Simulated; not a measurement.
# KBiO3 (model cell, started as cubic perovskite with Bi in the octahedra): following an unstable mode

Which phase does KBiO3 (model cell, started as cubic perovskite with Bi in the octahedra) fall into along its unstable mode, and how much energy does it gain?

Program: an electronic-structure code. Level of theory: DFT PBEsol, scalar-relativistic, plane waves, PAW; PAW set soft_1. Results are calculated unless marked as measured.

Report form: the programs' logs are mostly left out.

The structure was built from a prototype and need not be the compound's stable phase.

### 1. Starting point

It takes space group Pm-3m (No. 221, cubic). The conventional cell has a = 4.203 Å, b = 4.203 Å, c = 4.203 Å, α = 90.00°, β = 90.00°, γ = 90.00°. Nearest to K lie 12 O at 2.97 Å. Nearest to Bi lie 6 O at 2.10 Å. Nearest to O lie 2 Bi at 2.10 Å and 4 K at 2.97 Å. Farther neighbours and most contacts between anions are not listed.

### 2. Phonons on a q mesh

The cell comes from relaxations at this level that are not shown. Stability and thermal properties need the whole zone. Linear response on a 4×4×4 q mesh gives force constants as far as a supercell of that size would.

Input file input.yaml:

```yaml
crystal:
  lattice:
    - [4.2031162942, 0.0, 0.0]
    - [0.0, 4.2031162942, 0.0]
    - [0.0, 0.0, 4.2031162942]
  atoms:
    - { symbol: K, position: [0.0, 0.0, 0.0] }
    - { symbol: Bi, position: [0.5, 0.5, 0.5] }
    - { symbol: O, position: [0.5, 0.5, 0.0] }
    - { symbol: O, position: [0.5, 0.0, 0.5] }
    - { symbol: O, position: [0.0, 0.5, 0.5] }
kpoints:
  mp_grid: { grid: [8, 8, 8] }
hamiltonian:
  xc: pbesol
  pseudopotentials: { kind: paw, paw: { folder: soft_1 }, xc_functional: pbe }
scf:
  occupations: { method: methfessel_paxton, width: 0.2 }
output:
  eigenvalues: true
phonons:
  method: dfpt
  qmesh: [4, 4, 4]
  temperatures: { t_max: 1000, t_step: 50 }
  qpath:
    path:
      - [[0.0, 0.0, 0.0], [0.0, 0.5, 0.0], [0.5, 0.5, 0.0], [0.0, 0.0, 0.0], [0.5, 0.5, 0.5], [0.0, 0.5, 0.0]]
      - [[0.5, 0.5, 0.5], [0.5, 0.5, 0.0]]
    npoints: 10
```

Launch:

```sh
$ dft run input.yaml --threads 4 --pin off --max-ram 16384MiB --backend cpu --events-out ev --progress --plain --runs-dir out
```

Wall time 10 min (4 threads of Arm Neoverse V2, shared host); peak memory 2.5 GiB.

This step gave:

* volume per atom: 14.85 Å³
* gap on the k-mesh: 0 eV
* sum-rule residual before enforcement: 2.78e-5 eV/Å²
* lowest frequency on the path: -138.6 cm⁻¹
* point group: m-3m
* highest frequency on the path or at a solved wavevector: 650.7 cm⁻¹
* highest optical mode at the zone centre (no LO-TO term): 548.7 cm⁻¹
* lowest optical zone-centre mode: 102.0 cm⁻¹
* lowest mode on the q mesh (acoustic modes at Γ apart): -138.6 cm⁻¹

Frequencies (cm⁻¹) solved at each irreducible wavevector; negative means imaginary. Frequencies by wavevector, by row:

```tsv
q in reciprocal lattice units	star	mode 1	mode 2	mode 3	mode 4	mode 13	mode 14	mode 15
0 0 0	1	0	0	0	102	548.7	548.7	548.7
0 0 0.25	6	50.4	50.4	89.1	104.7	543.2	554.7	554.7
0 0 -0.5	3	72.1	72.1	80.8	116.9	495.3	560.5	560.5
0 0.25 0.25	12	-80.9	69.9	98.6	101.2	502	560.9	577.3
0 0.25 -0.5	12	-116.8	84.8	104.3	104.7	476.7	567.1	591.3
0 -0.5 -0.5	3	-136.8	92.8	92.8	93.4	436.4	573.7	622.3
0.25 0.25 0.25	8	-92.9	-65	-65	109.5	505.9	505.9	607
0.25 0.25 -0.5	12	-120	-109.4	-71.7	110.5	473.3	510.8	630.1
0.25 -0.5 -0.5	6	-137.8	-114.2	-114.2	120.5	435.9	502.1	643.7
-0.5 -0.5 -0.5	1	-138.6	-138.6	-138.6	128.3	434.2	434.2	650.7
```

Interpolated from a 4×4×4 q mesh. The phonon branches at the labelled points (cm⁻¹):

```tsv
point	branch 1	branch 2	branch 3	branch 4	branch 12	branch 13	branch 14	branch 15
Γ	0	0	0	102	131	549	549	549
halfway	50	50	89	105	155	543	555	555
X	72	72	81	117	194	495	560	560
halfway	-117	85	104	105	235	477	567	591
M	-137	93	93	93	262	436	574	622
halfway	-81	70	99	101	204	502	561	577
Γ	0	0	0	102	131	549	549	549
halfway	-93	-65	-65	110	213	506	506	607
R	-139	-139	-139	128	239	434	434	651
halfway	-120	-109	-72	110	237	473	511	630
X	72	72	81	117	194	495	560	560
jump to R	-139	-139	-139	128	239	434	434	651
halfway	-138	-114	-114	120	251	436	502	644
M	-137	93	93	93	262	436	574	622
```

Symmetry leaves 10 wavevectors to solve. The lowest mode among them, the acoustic zeros apart, lies at q = (-0.5, -0.5, -0.5) and is imaginary, 138.6i cm⁻¹, so the energy falls along it.

### 3. The mode frozen in, largest atomic shift 0 Å

The mode followed lies at q = (-0.5, -0.5, -0.5) with frequency 138.6i cm⁻¹ and is 3-fold degenerate, the softest among the wavevectors solved. At small amplitude the distorted cell has space group no. 167 by a symmetry search on the positions. The undistorted cell that holds it gives the zero of energy on the same k mesh.

System of this step: KBiO3 (model cell, started as cubic perovskite with Bi in the octahedra). Symmetry: Pm-3m, No. 221, cubic system. The conventional cell has a = 4.203 Å, b = 4.203 Å, c = 4.203 Å, α = 90.00°, β = 90.00°, γ = 90.00°. Nearest to K lie 12 O at 2.97 Å. Nearest to Bi lie 6 O at 2.10 Å. O has 2 Bi at 2.10 Å and 4 K at 2.97 Å nearest. Farther neighbours and most contacts between anions are not listed.

input.yaml, the sections that differ from step 2:

```yaml
crystal:
  lattice:
    - [4.2031162942, 4.2031162942, 0.0]
    - [4.2031162942, 0.0, 4.2031162942]
    - [4.2031162942, 0.0, -4.2031162942]
  atoms:
    - { symbol: K, position: [0.0, 0.0, 0.0] }
    - { symbol: K, position: [0.0, 0.5, 0.5] }
    - { symbol: Bi, position: [0.5, 0.25, 0.75] }
    - { symbol: Bi, position: [0.5, 0.75, 0.25] }
    - { symbol: O, position: [0.5, 0.0, 0.0] }
    - { symbol: O, position: [0.5, 0.5, 0.5] }
    - { symbol: O, position: [0.0, 0.5, 0.0] }
    - { symbol: O, position: [0.0, 0.0, 0.5] }
    - { symbol: O, position: [0.5, 0.0, 0.5] }
    - { symbol: O, position: [0.5, 0.5, 0.0] }
output:
  forces: true
  stress: true
  eigenvalues: true
# kpoints, hamiltonian, scf: as in step 2
# phonons: removed
```

Elapsed: 3.9 s, on 4 threads; peak memory 0.57 GiB.

Numbers from this step:

| Property | Result |
| --- | --- |
| pressure | 0.2827 GPa |
| energy from the undistorted cell | 0 meV/atom |

The run ends at a pressure of 0.28 GPa.

### 4. The mode frozen in, largest atomic shift 0.32 Å

The atoms are moved along the unstable eigenvector, the largest shift by 0.32 Å, with the cell fixed.

Input file input.yaml:

```yaml
crystal:
  lattice:
    - [4.2031162942, 4.2031162942, 0.0]
    - [4.2031162942, 0.0, 4.2031162942]
    - [4.2031162942, 0.0, -4.2031162942]
  atoms:
    - { symbol: K, position: [0.0, 0.0, 0.0] }
    - { symbol: K, position: [0.0, 0.5, 0.5] }
    - { symbol: Bi, position: [0.5, 0.25, 0.75] }
    - { symbol: Bi, position: [0.5, 0.75, 0.25] }
    - { symbol: O, position: [0.5538348583, 0.0, 0.0] }
    - { symbol: O, position: [0.4461651417, 0.5, 0.5] }
    - { symbol: O, position: [0.0, 0.4461651417, 0.0] }
    - { symbol: O, position: [0.0, 0.0538348583, 0.5] }
    - { symbol: O, position: [0.5538348583, -0.0538348583, 0.5] }
    - { symbol: O, position: [0.4461651417, 0.5538348583, 0.0] }
kpoints:
  mp_grid: { grid: [8, 8, 8] }
hamiltonian:
  xc: pbesol
  pseudopotentials: { kind: paw, paw: { folder: soft_1 }, xc_functional: pbe }
scf:
  occupations: { method: methfessel_paxton, width: 0.2 }
output:
  forces: true
  stress: true
  eigenvalues: true
  write_density: true
  write_potential: true
  elf: true
  volumetric_format: npy
```

It took 10 s on 4 threads; peak memory 0.7 GiB; 39 s of CPU time.

Numbers from this step:

| Item | Value |
| --- | --- |
| pressure | -1.154 GPa |
| gap on the k-mesh | 0.09764 eV |
| energy from the undistorted cell | -11.80 meV/atom |

The energy, extrapolated to zero smearing, is -11.80 meV/atom against the undistorted cell.

The run ends at a pressure of -1.15 GPa, with forces up to 0.034 eV/Å.

### 5. Energy along the mode, all amplitudes (two of the runs are shown above)

An imaginary frequency means negative curvature, so the energy should fall and then rise again as anharmonic terms take over.

Numbers from this step:

| Property | Result |
| --- | --- |
| depth at the lowest point sampled | 11.80 meV/atom |
| largest atomic shift at that point | 0.32 Å |

The energy from the parent by largest atomic shift:

```tsv
largest atomic shift (Å)	energy from the parent (meV/atom)
0.000	0
0.040	-0.461
0.080	-1.76
0.140	-4.83
0.220	-9.46
0.320	-11.8
0.450	3.34
0.600	72.4
```

Displacement at unit largest shift by atom:

```tsv
atom	x (Å)	y (Å)	z (Å)	size
K1	0.000	0.000	0.000	0.000
K2	0.000	0.000	0.000	0.000
Bi3	0.000	0.000	0.000	0.000
Bi4	0.000	0.000	0.000	0.000
O5	0.707	0.707	0.000	1.000
O6	-0.707	-0.707	0.000	1.000
O7	-0.707	0.000	-0.707	1.000
O8	0.707	0.000	0.707	1.000
O9	0.000	0.707	-0.707	1.000
O10	0.000	-0.707	0.707	1.000
```

The lowest of the steps tried is at 0.32 Å, 11.8 meV/atom below the parent; the bottom of the well need not coincide with a step.

### 6. Relaxing from the distorted cell

Starting from the lowest point found, all atoms and the cell are let go, so that strain and other modes of the same symmetry can join in.

Edit input.yaml of step 4 so:

```diff
@@ -27,5 +27,6 @@
   eigenvalues: true
-  write_density: true
-  write_potential: true
-  elf: true
-  volumetric_format: npy
+relax:
+  adjacent_minimum: "off"
+  f_tol: 0.002
+  max_steps: 120
+  cell: { stress_tol: 0.03 }
```

Elapsed: 63 s, on 4 threads; peak memory 0.74 GiB.

Relaxation path:

```tsv
step	energy less that of the first step (eV)	largest force component (eV/Å)	pressure (GPa)	volume (Å³)
1	0.0000	0.0237	-1.15	148.51
2	-0.0135	0.0093	0.16	146.40
3	-0.0206	0.0029	-0.11	146.88
4	-0.0209	0.0021	-0.03	146.76
5	-0.0208	0.0040	0.00	146.78
6	-0.0210	0.0010	0.01	146.73
7*	-0.0179	0.0010	-0.03	146.73
8	-0.0180	0.0000	0.00	146.67
9*	-0.0179	0.0000	0.00	146.67
```

Relaxation steps marked * repeat the geometry before them on a plane-wave basis chosen anew for their cell, so energy and pressure can jump there. Relaxation step 5 was tried and not accepted.

Forces are held to the 12 operations that the run works with; a distortion that breaks them can't arise in this run.

```tsv
conventional cell, symmetrised	before	after	change
a (Å)	5.944	5.956	+0.2 %
b (Å)	5.944	5.956	+0.2 %
c (Å)	14.560	14.324	-1.6 %
volume (Å³/atom)	14.85	14.67	-1.2 %
```

Numbers from this step:

* pressure: -0.002193 GPa
* volume per atom: 14.67 Å³
* gap on the k-mesh: 0.1307 eV

The distorted start has space group R-3c; the relaxation ends in R-3c.

### 7. The new phase in its own primitive cell

The relaxed structure is symmetrised, reduced to its primitive cell and relaxed tightly, as its phonons need.

Input file input.yaml:

```yaml
crystal:
  lattice:
    - [2.9779135841, 1.7192992094, 4.7746214415]
    - [-2.9779135841, 1.7192992094, 4.7746214415]
    - [0.0, -3.4385984188, 4.7746214415]
  atoms:
    - { symbol: K, position: [0.75, 0.75, 0.75] }
    - { symbol: K, position: [0.25, 0.25, 0.25] }
    - { symbol: Bi, position: [0.5, 0.5, 0.5] }
    - { symbol: Bi, position: [0.0, 0.0, 0.0] }
    - { symbol: O, position: [0.3037992925, 0.75, 0.1962007075] }
    - { symbol: O, position: [0.6962007075, 0.25, 0.8037992925] }
    - { symbol: O, position: [0.1962007075, 0.3037992925, 0.75] }
    - { symbol: O, position: [0.8037992925, 0.6962007075, 0.25] }
    - { symbol: O, position: [0.25, 0.8037992925, 0.6962007075] }
    - { symbol: O, position: [0.75, 0.1962007075, 0.3037992925] }
kpoints:
  mp_grid: { grid: [6, 6, 6] }
hamiltonian:
  xc: pbesol
  pseudopotentials: { kind: paw, paw: { folder: soft_1 }, xc_functional: pbe }
scf:
  occupations: { method: methfessel_paxton, width: 0.2 }
output:
  forces: true
  stress: true
  eigenvalues: true
relax:
  adjacent_minimum: "off"
  f_tol: 0.001
  max_steps: 60
  cell: { stress_tol: 0.01 }
```

The job ended after 8.9 s (4 threads; peak memory 0.59 GiB).

Little changed from the start: no atom moved by 0.005 Å and no cell edge by 0.1 %.

Numbers from this step:

| Quantity | Value |
| --- | --- |
| pressure | -0.003256 GPa |
| gap on the k-mesh | 0.1406 eV |
| direct gap on mesh | 0.1710 eV |

The largest force component left is 0.44 meV/Å and the pressure is -0.003 GPa, within the tolerances set. The cell now holds 14.67 Å³/atom.

### 8. Modes of the new phase, k-mesh 6×6×6

A relaxed structure may still be a saddle point, so its zone-centre modes are computed. No field response is asked.

Edit input.yaml of step 7 so:

```diff
@@ -24,9 +24,4 @@
 output:
-  forces: true
-  stress: true
   eigenvalues: true
-relax:
-  adjacent_minimum: "off"
-  f_tol: 0.001
-  max_steps: 60
-  cell: { stress_tol: 0.01 }
+phonons:
+  method: dfpt
```

Run time: 2.8 min. Hardware: 4 threads; peak memory 2.7 GiB; 11 min of CPU time.

This step gave:

* sum-rule residual before enforcement: 9.61e-5 eV/Å²
* point group: -3m
* highest optical mode at the zone centre (no LO-TO term): 620.8 cm⁻¹
* lowest optical zone-centre mode: 50.9 cm⁻¹

Patterns of degenerate modes are one choice out of their space. Modes at Γ, with each element's share of the kinetic energy:

```tsv
mode	frequency (cm⁻¹)	symmetry	K %	Bi %	O %
1	0.0	acoustic	13	71	16
2	0.0	acoustic	13	71	16
3	0.0	acoustic	13	71	16
4	50.9	Eg	4	0	96
5	50.9	Eg	4	0	96
6	119.2	Eu	8	0	92
7	119.2	Eu	8	0	92
8	125.7	A2u	57	0	42
9	132.6	A2g	99	0	1
10	141.0	A2u	29	25	46
11	147.7	Eu	56	29	15
12	147.7	Eu	56	29	15
13	166.0	Eg	95	0	5
14	166.0	Eg	95	0	5
15	175.5	A1g	0	0	100
16	181.7	Eu	12	83	5
17	181.7	Eu	12	83	5
18	186.0	A1u	0	94	6
19	229.5	A2g	1	0	99
20	240.0	Eu	11	14	75
21	240.0	Eu	11	14	75
22	248.2	A1u	0	6	94
23	297.9	Eg	1	0	99
24	297.9	Eg	1	0	99
25	429.3	Eg	0	0	100
26	429.3	Eg	0	0	100
27	512.9	A2u	0	4	96
28	540.6	Eu	0	4	96
29	540.6	Eu	0	4	96
30	620.8	A2g	0	0	100
```

Displacements in mode 5 (50.9 cm⁻¹), the largest set to 1:
```
K1   0.00 -0.21  0.00
K2   0.00  0.21  0.00
Bi3  0.00  0.00  0.00
Bi4  0.00  0.00  0.00
O5   0.12 -0.51 -0.51
O6  -0.12  0.51  0.51
O7   0.00 -0.71  1.00
O8   0.00  0.71 -1.00
O9   0.11  0.51  0.49
O10 -0.11 -0.51 -0.49
```

Displacements in mode 17 (181.7 cm⁻¹), the largest set to 1:
```
K1  -0.14 -0.89  0.00
K2  -0.14 -0.89  0.00
Bi3 -0.97  0.24  0.00
Bi4  1.00 -0.07  0.00
O5   0.31  0.56 -0.06
O6   0.31  0.56 -0.06
O7   0.10  0.03  0.15
O8   0.10  0.03  0.15
O9  -0.25  0.48 -0.10
O10 -0.25  0.48 -0.10
```

Before it was imposed, the acoustic sum rule was missed by 9.6e-5 eV/Å². Small misses are needed for a sound result but don't prove that mesh and cutoff are converged. The lowest optical mode is real, 50.9 cm⁻¹.

### 9. Results

| Quantity | Value |
| --- | --- |
| unstable mode of the parent | q = (-0.5, -0.5, -0.5), 139i cm⁻¹ |
| depth at the lowest point sampled | 11.8 meV/atom |
| largest atomic shift at that point | 0.32 Å |
| space group reached (within 0.01 Å) | R-3c |
| energy gained over the parent (first relaxation, on the mesh of the frozen mode) | 13.6 meV/atom |
| volume per atom, phase reached | 14.7 Å³ |
| gap on the k-mesh, phase reached | 0.141 eV |
| lowest optical zone-centre mode, phase reached | 50.9 cm⁻¹ |
| highest optical mode at the zone centre (no LO-TO term), phase reached | 621 cm⁻¹ |

**Reading.** Along this mode the structure falls into R-3c, 13.6 meV/atom below the parent. At the parent's cell the well is 11.80 meV/atom deep on the steps tried, with its lowest point at a shift of 0.32 Å. Relaxing atoms and cell changes the gain by +1.81 meV/atom against the lowest step (energies at zero smearing). The new phase has no imaginary mode at the zone centre of its cell; other wavevectors were not checked. Of the 4 patterns followed to their end from this parent, this one reaches the lowest energy. Another end point lies within 1 meV/atom; how such a difference moves with mesh and cutoff was not tested. Each path keeps the symmetry of its pattern, so a lower phase may lie along a pattern not tried. With no gap, or one that is small against the smearing, the frequencies hang on the k mesh and the smearing, most of all near Kohn anomalies. Spin-orbit coupling is left out, which can matter for the heavy elements here. The PAW files were made for PBE and serve the other functionals too. A phonon run warned that its eigensolver left some bands unconverged in a pass. The starting cell was built on a prototype and not taken from a measurement, so the phase need not exist.

[Logs are printed without paths, hosts, clocks, repeated set-up lines and the standing remarks that a program may print on its own settings, such as how far it seeks lower states.]

[Hosts, paths, dates, database ids (printed as entryN), source tags and the programs' standing remarks are cut or masked in the printed files.]
